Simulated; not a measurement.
# Band gap of OsClF (1T monolayer (Janus)) from density functionals to GW

Wanted: a ladder of band gaps for OsClF (1T monolayer (Janus)), from density functionals to G0W0.

Program: an electronic-structure code. Level of theory: density functionals, hybrids and G0W0, plane waves, PAW. Results are calculated unless marked as measured.

This is a report of a sequence of runs, with most program output left out.

In doubt: masses and optical values from hybrid runs of this build are listed as unsure, which bears on the screening that GW takes from such a start.

## Step 1: Set-up

The cell holds 3 atoms: 1 Os, 1 F and 1 Cl. Its edges and angles: a = 3.437 Å, b = 3.437 Å, c = 27.400 Å, α = 90.0°, β = 90.0°, γ = 120.0°. Vacuum lies along c.

The structure was relaxed with PBEsol. In the band run's own cell and settings the largest force is 0.25 eV/Å. The runs that relaxed it are not among those shown. Spin-orbit coupling is left out unless a step names it. The default PAW set here is soft_2. Its files were made with PBE. The Coulomb interaction is cut off across the vacuum.

## Step 2: PBEsol on the 6×6×1 mesh

Levels along a band path and on the mesh show where this functional puts the band edges.

This step: DFT, PBEsol, plane waves, PAW.

input.yaml reads:

```yaml
crystal:
  lattice:
    - [3.436665523, 0.0, 0.0]
    - [-1.7183327615, 2.9762396473, 0.0]
    - [0.0, 0.0, 27.4]
  atoms:
    - { symbol: Os, position: [0.0, 0.0, 0.4997844686] }
    - { symbol: F, position: [0.3333333333, 0.6666666667, 0.5383268883] }
    - { symbol: Cl, position: [0.6666666667, 0.3333333333, 0.4616731117] }
  periodic: [true, true, false]
kpoints:
  mp_grid: { grid: [6, 6, 1] }
  band_path:
    path:
      - [0, 0, 0]
      - [0.5, 0, 0]
      - [0.3333333333333, 0.3333333333333, 0]
      - [0, 0, 0]
    npoints: 10
hamiltonian:
  xc: pbesol
scf:
  occupations: { method: fermi_dirac, width: 0.02 }
  n_extra_bands: 5
output:
  eigenvalues: true
  forces: true
  stress: true
  write_density: true
  write_potential: true
  elf: true
  volumetric_format: npy
```

On the command line:

```bash
dft run input.yaml --threads 8 --pin off --max-ram 13824MiB --backend cpu --events-out ev --progress --plain --runs-dir out
```

Wall time 3.7 s (8 threads of Arm Neoverse N1, shared host); peak memory 0.61 GiB.

This step gave:

- filled bands: 15
- gap: 1.373 eV
- valence top at: k = (0.150, 0.000, 0.000)
- conduction bottom at: k = (0.233, 0.233, 0.000)
- least direct gap: 1.742 eV
- cell height: 27.40 Å
- thickness between outer atoms: 2.100 Å
- ionisation potential (top face): 5.525 eV
- electron affinity (top face): 4.153 eV

Over mesh and path the gap is 1.373 eV, from k = (0.150, 0.000, 0.000) to k = (0.233, 0.233, 0.000). The least direct gap found is 1.742 eV, at k = (0.200, 0.200, 0.000). On the 6×6×1 mesh alone the same run gives 1.424 eV, so that mesh misses an edge of PBEsol: 1.424 − 1.373 = +0.051 eV. The program's warnings for this run: xc potential rough in thin density.

## Step 3: PBEsol+SOC on the 9×9×1 mesh

This run has two-component orbitals with spin-orbit coupling.

This step: DFT, PBEsol with spin-orbit coupling, plane waves, PAW.

input.yaml, the sections that differ from step 2:

```yaml
kpoints:
  mp_grid: { grid: [9, 9, 1] }
  band_path:
    path:
      - [0, 0, 0]
      - [0.5, 0, 0]
      - [0.3333333333333, 0.3333333333333, 0]
      - [0, 0, 0]
    npoints: 10
scf:
  occupations: { method: fixed }
  n_extra_bands: 10
magnetization:
  noncollinear: true
  spin_orbit: true
output:
  eigenvalues: true
  forces: true
  stress: true
# crystal, hamiltonian: as in step 2
```

Run time: 22 s. Hardware: 8 threads; peak memory 1.7 GiB.

This step gave:

| Quantity | Value |
| --- | --- |
| filled bands | 30 |
| gap | 1.133 eV |
| valence top at | k = (0.100, 0.100, 0.000) |
| conduction bottom at | k = (0.200, 0.200, 0.000) |
| least direct gap | 1.342 eV |
| cell height | 27.40 Å |
| thickness between outer atoms | 2.100 Å |
| ionisation potential (top face) | 5.343 eV |
| electron affinity (top face) | 4.210 eV |

Over mesh and path the gap is 1.133 eV, from k = (0.100, 0.100, 0.000) to k = (0.200, 0.200, 0.000). The least direct gap found is 1.342 eV, at k = (0.167, 0.167, 0.000). On the 9×9×1 mesh alone the same run gives 1.149 eV, so that mesh misses an edge of PBEsol+SOC: 1.149 − 1.133 = +0.016 eV. PBEsol+SOC against PBEsol: 1.133 − 1.373 = −0.240 eV. The runs also differ in mesh (6×6×1 and 9×9×1), and the valence top and conduction bottom lie at other k points, so how much of this comes from spin-orbit coupling alone is not known.

## Step 4: HSE06 on the 6×6×1 mesh

HSE06 mixes in a quarter of exact exchange at short range.

This step: DFT, HSE06, plane waves, PAW.

input.yaml reads:

```yaml
crystal:
  lattice:
    - [3.436665523, 0.0, 0.0]
    - [-1.7183327615, 2.9762396473, 0.0]
    - [0.0, 0.0, 27.4]
  atoms:
    - { symbol: Os, position: [0.0, 0.0, 0.4997844686] }
    - { symbol: F, position: [0.3333333333, 0.6666666667, 0.5383268883] }
    - { symbol: Cl, position: [0.6666666667, 0.3333333333, 0.4616731117] }
  periodic: [true, true, false]
kpoints:
  mp_grid: { grid: [6, 6, 1] }
  band_path:
    path:
      - [0.0, 0.0, 0.0]
      - [0.5, 0.0, 0.0]
      - [0.3333333333, 0.3333333333, 0.0]
      - [0.15, 0.0, 0.0]
      - [0.2333333333, 0.2333333333, 0.0]
      - [0.2, 0.2, 0.0]
    npoints: 1
hamiltonian:
  xc: hse06
scf:
  occupations: { method: fixed }
  n_extra_bands: 5
  convergence: { dr2_threshold: 1.0e-10 }
output:
  eigenvalues: true
```

Elapsed: 70 s, on 8 threads; peak memory 3.5 GiB.

Numbers from this step:

| Property | Result |
| --- | --- |
| gap | 3.015 eV |
| valence top at | k = (0.150, 0.000, 0.000) |
| conduction bottom at | k = (0.233, 0.233, 0.000) |
| least direct gap | 3.396 eV |
| ionisation potential (top face) | 6.388 eV |
| electron affinity (top face) | 3.373 eV |
| exact-exchange fraction | 0.25 |

Over mesh and listed points the gap is 3.015 eV, from k = (0.150, 0.000, 0.000) to k = (0.233, 0.233, 0.000). The least direct gap found is 3.396 eV, at k = (0.167, 0.167, 0.000). On the 6×6×1 mesh alone the same run gives 3.061 eV, so that mesh misses an edge of HSE06: 3.061 − 3.015 = +0.046 eV. HSE06 against PBEsol: 3.015 − 1.373 = +1.642 eV, with the same mesh, files and cutoff, and both edges at the same k points.

## Step 5: PBE0 on the 6×6×1 mesh

PBE0 mixes in a quarter of exact exchange at all distances.

This step: DFT, PBE0, plane waves, PAW.

input.yaml: that of step 4 with these lines changed.

```diff
@@ -22,3 +22,3 @@
 hamiltonian:
-  xc: hse06
+  xc: pbe0
 scf:
@@ -26,3 +26,2 @@
   n_extra_bands: 5
-  convergence: { dr2_threshold: 1.0e-10 }
 output:
```

The job ended after 71 s (8 threads; peak memory 3.5 GiB; 8.5 min of CPU time).

This step gave:

```yaml
gap: 3.790 eV
valence_top_at: k = (0.150, 0.000, 0.000)
conduction_bottom_at: k = (0.233, 0.233, 0.000)
least_direct_gap: 4.172 eV
ionisation_potential_top_face: 6.782 eV
electron_affinity_top_face: 2.993 eV
exact_exchange_fraction: 0.25
```

Over mesh and listed points the gap is 3.790 eV, from k = (0.150, 0.000, 0.000) to k = (0.233, 0.233, 0.000). The least direct gap found is 4.172 eV, at k = (0.167, 0.167, 0.000). On the 6×6×1 mesh alone the same run gives 3.839 eV, so that mesh misses an edge of PBE0: 3.839 − 3.790 = +0.049 eV. PBE0 against HSE06: 3.790 − 3.015 = +0.775 eV, with the same mesh, files and cutoff, and both edges at the same k points.

## Step 6: G0W0@PBEsol, 6×6×1 mesh, 372 empty bands, screening to 70 eV

G0W0 replaces the xc potential by a self-energy built once from the orbitals of the start. Levels are corrected in the window of bands that the input names, at points of the mesh.

This step: G0W0 on PBEsol, plane waves, PAW.

input.yaml reads:

```yaml
crystal:
  lattice:
    - [3.436665523, 0.0, 0.0]
    - [-1.7183327615, 2.9762396473, 0.0]
    - [0.0, 0.0, 27.4]
  atoms:
    - { symbol: Os, position: [0.0, 0.0, 0.4997844686] }
    - { symbol: F, position: [0.3333333333, 0.6666666667, 0.5383268883] }
    - { symbol: Cl, position: [0.6666666667, 0.3333333333, 0.4616731117] }
  periodic: [true, true, false]
kpoints:
  mp_grid: { grid: [6, 6, 1] }
hamiltonian:
  xc: pbesol
scf:
  occupations: { method: fixed }
  convergence: { dr2_threshold: 1.0e-10 }
gw:
  n_empty_bands: 372
  ecut_chi: 70.0
  qp_bands: [v2, c2]
  qp_kpoints: band_edges
  screening: { model: contour_deformation }
```

The job ended after 2.4 min (8 threads; peak memory 4.9 GiB; 18 min of CPU time).

Numbers from this step:

| Quantity | Value |
| --- | --- |
| bands summed | 387 |
| plane waves in the screening matrix | 391 |
| G0W0 gap over the corrected points | 2.551 eV |
| k of the valence top | 0, 0.1667, 0 |
| k of the conduction bottom | 0, -0.5, 0 |
| starting gap on the mesh | 1.424 eV |
| Z at the valence top | 0.6602 |
| Z at the conduction bottom | 0.6746 |
| least direct G0W0 gap over the corrected points | 2.800 eV |

Over all 7 irreducible mesh points the G0W0 gap is 2.551 eV, from k = (0.000, 0.167, 0.000) to k = (0.000, -0.500, 0.000). The PBEsol gap of this run on the mesh is 1.424 eV. The two states that bound the G0W0 gap lie that far apart at the start, so the correction of the gap is 2.551 − 1.424 = +1.127 eV. The program marks 1 of the 28 corrected levels as in doubt (Z under floor), neither edge state among them.

## Step 7: G0W0@HSE06, 6×6×1 mesh, 173 empty bands, screening to 42 eV

This step: G0W0 on HSE06, plane waves, PAW.

input.yaml: that of step 6 with these lines changed.

```diff
@@ -13,9 +13,8 @@
 hamiltonian:
-  xc: pbesol
+  xc: hse06
 scf:
   occupations: { method: fixed }
-  convergence: { dr2_threshold: 1.0e-10 }
 gw:
-  n_empty_bands: 372
-  ecut_chi: 70.0
+  n_empty_bands: 173
+  ecut_chi: 42.0
   qp_bands: [v2, c2]
```

Run time: 2.8 min. Hardware: 8 threads; peak memory 3.5 GiB.

This step gave:

```
bands summed                                    : 188
plane waves in the screening matrix             : 167
G0W0 gap over the corrected points              : 4.130 eV
k of the valence top                            : 0, 0.1667, 0
k of the conduction bottom                      : 0, 0.3333, 0
starting gap on the mesh                        : 3.061 eV
Z at the valence top                            : 0.7694
Z at the conduction bottom                      : 0.7869
least direct G0W0 gap over the corrected points : 4.378 eV
```

Over all 7 irreducible mesh points the G0W0 gap is 4.130 eV, from k = (0.000, 0.167, 0.000) to k = (0.000, 0.333, 0.000). The HSE06 gap of this run on the mesh is 3.061 eV. Other states bound it: the two that bound the G0W0 gap lie 3.093 eV apart in HSE06, so state for state the correction is 4.130 − 3.093 = +1.037 eV, while gap against gap it is 4.130 − 3.061 = +1.069 eV. G0W0@HSE06 against G0W0@PBEsol with 188 bands (a further run, in the table below): 4.130 − 2.525 = +1.605 eV. Mesh, set of files and cutoffs are the same, but the conduction bottom lies at another k point, so this need not be the shift of one pair of states.

## Step 8: Gap and time by level

Each gap is the least one over the points named; times are wall times on shared hosts, not benchmarks. A G0W0 time includes the run's own self-consistent start. Runs with listed points see these and the mesh alone, so an edge that moves elsewhere is missed. Rows marked * are further runs, not shown as steps, whose inputs differ from the G0W0 step on the same start in the columns given; solver thresholds can differ too. Rows marked ? have an edge level that the program doubts.

```csv
level,mesh,"files, cutoff","bands summed, screening",points,gap (eV),valence top,conduction bottom,least direct gap (eV),time
PBEsol,6×6×1,"soft_2 PAW, 420 eV",-,mesh and path,1.373,"(0.150, 0.000, 0.000)","(0.233, 0.233, 0.000)",1.742,3.7 s
PBEsol+SOC,9×9×1,"soft_2 PAW, 420 eV",-,mesh and path,1.133,"(0.100, 0.100, 0.000)","(0.200, 0.200, 0.000)",1.342,22 s
HSE06,6×6×1,"soft_2 PAW, 420 eV",-,mesh and listed points,3.015,"(0.150, 0.000, 0.000)","(0.233, 0.233, 0.000)",3.396,70 s
PBE0,6×6×1,"soft_2 PAW, 420 eV",-,mesh and listed points,3.790,"(0.150, 0.000, 0.000)","(0.233, 0.233, 0.000)",4.172,71 s
G0W0@PBEsol*?,6×6×1,"soft_2 PAW, 420 eV","76, 21 eV",all 7 irreducible mesh points,2.633,"(0.000, 0.167, 0.000)","(0.000, -0.500, 0.000)",2.786,13 s
G0W0@PBEsol*,6×6×1,"soft_2 PAW, 420 eV","188, 42 eV",all 7 irreducible mesh points,2.525,"(0.000, 0.167, 0.000)","(0.000, -0.500, 0.000)",2.753,36 s
G0W0@PBEsol,6×6×1,"soft_2 PAW, 420 eV","387, 70 eV",all 7 irreducible mesh points,2.551,"(0.000, 0.167, 0.000)","(0.000, -0.500, 0.000)",2.800,2.4 min
G0W0@PBEsol*,6×6×1,"soft_2 PAW, 420 eV","699, 105 eV",all 7 irreducible mesh points,2.569,"(0.000, 0.167, 0.000)","(0.167, 0.333, 0.000)",2.818,9.3 min
G0W0@PBEsol*,9×9×1,"soft_2 PAW, 420 eV","188, 42 eV",all 12 irreducible mesh points,2.504,"(0.000, 0.111, 0.000)","(0.222, 0.222, 0.000)",2.754,2.2 min
G0W0@PBEsol*,3×3×1,"soft_2 PAW, 420 eV","188, 42 eV",all 3 irreducible mesh points,2.976,Γ,"(0.000, 0.333, 0.000)",3.222,11 s
G0W0@HSE06,6×6×1,"soft_2 PAW, 420 eV","188, 42 eV",all 7 irreducible mesh points,4.130,"(0.000, 0.167, 0.000)","(0.000, 0.333, 0.000)",4.378,2.8 min
```

## Step 9: Outcome

```
PBEsol, over mesh and path                                         : 1.373 eV
PBEsol+SOC, over mesh and path                                     : 1.133 eV
HSE06, over mesh and listed points                                 : 3.015 eV
PBE0, over mesh and listed points                                  : 3.790 eV
G0W0@PBEsol (387 bands, 6×6×1), over all 7 irreducible mesh points : 2.551 eV
G0W0@HSE06, over all 7 irreducible mesh points                     : 4.130 eV
known limits                                                       : finite bands, screening cutoff and k mesh; no spin-orbit coupling in G0W0; no spin polarisation; screening cutoff under 40 eV in some runs; crude mesh
```

**Reading.** The rows run from 1.133 eV (PBEsol+SOC) to 4.130 eV (G0W0@HSE06). They differ in mesh, bands and screening cutoff of G0W0 and the points over which the gap was sought as well as in level, so only pairs that share these are like for like. HSE06 against PBEsol: 3.015 − 1.373 = +1.642 eV, with the same mesh, files and cutoff, and both edges at the same k points. PBE0 against HSE06: 3.790 − 3.015 = +0.775 eV, with the same mesh, files and cutoff, and both edges at the same k points. G0W0@PBEsol (387 bands, 6×6×1) moves the gap of its own start on the mesh by 2.551 − 1.424 = +1.127 eV, between the same two levels. Over mesh and path, PBEsol puts the valence top at k = (0.150, 0.000, 0.000) and conduction bottom at k = (0.233, 0.233, 0.000), where no G0W0 correction was computed. The G0W0 gap over the whole zone is therefore not known from this run; at its settings it can only be equal to or under the 2.551 eV found, and no correction is carried over from another point. For the start itself the gap is 1.373 eV over mesh and path and 1.424 eV on the mesh of the G0W0 run. G0W0@HSE06 moves the gap of its own start on the mesh by 4.130 − 3.061 = +1.069 eV, with other states at the edges (they lie 3.093 eV apart at the start). Over mesh and listed points, HSE06 puts the valence top at k = (0.150, 0.000, 0.000) and conduction bottom at k = (0.233, 0.233, 0.000), where no G0W0 correction was computed. The G0W0 gap over the whole zone is therefore not known from this run; at its settings it can only be equal to or under the 4.130 eV found, and no correction is carried over from another point. For the start itself the gap is 3.015 eV over mesh and listed points and 3.061 eV on the mesh of the G0W0 run. What spin-orbit coupling does to the G0W0 levels was not computed, so no sum with the G0W0 gap is formed. For G0W0@PBEsol: from 76 bands and 21 eV to 699 bands and 105 eV the gap moves by 2.569 − 2.633 = −0.064 eV (rung by rung 2.633, 2.525, 2.551, 2.569 eV); bands and screening cutoff rise together, so their parts are not told apart. The states that bound the gap change along the series, so no limit is drawn and it is not known. The other G0W0 rows are shown at one basis each (188 bands), so their distance from the limit is not known here. With the 9×9×1 mesh in place of the 6×6×1 mesh and all else as in the G0W0@PBEsol row with 188 bands, the gap differs by 2.504 − 2.525 = −0.021 eV, and that of the start by 1.372 − 1.424 = −0.052 eV; an edge lies at another k point, so this need not be the shift of one pair of states. With the 3×3×1 mesh in place of the 6×6×1 mesh and all else as in the G0W0@PBEsol row with 188 bands, the gap differs by 2.976 − 2.525 = +0.451 eV, and that of the start by 1.616 − 1.424 = +0.192 eV; an edge lies at another k point, so this need not be the shift of one pair of states. For G0W0@PBEsol (387 bands, 6×6×1): the program marks 1 of the 28 corrected levels as in doubt (Z under floor), neither edge state among them. The G0W0 runs are scalar-relativistic. The runs have no spin polarisation, and the cell holds Os; whether a magnetic state lies lower is not shown here. Where d states form a band edge, one-shot GW is known to depend on its start; the orbital character of the edges was not analysed here. G0W0 is shown with one set of atomic data (soft_2 PAW), so the error from the files is not known here. A screening cutoff under 40 eV is crude: G0W0@PBEsol with 76 bands at 21 eV. The 3×3×1 mesh is crude for this cell: the images of its supercell lie only 10 Å apart.

[Paths, hosts, dates, memory and timing lines, banners, echoed tables and standing remarks are left out of the program output.]

[Logs are printed without paths, hosts, clocks, repeated set-up lines and the standing remarks that a program may print on its own settings, such as how far it seeks lower states.]

[Runs of the session that timed out or met a known fault of the program may be left out.]

[Cells called generated may have been cut or substituted from an entry of the Crystallography Open Database or the Materials Project.]

[Hosts, paths, dates, database ids (printed as entryN), source tags and the programs' standing remarks are cut or masked in the printed files.]
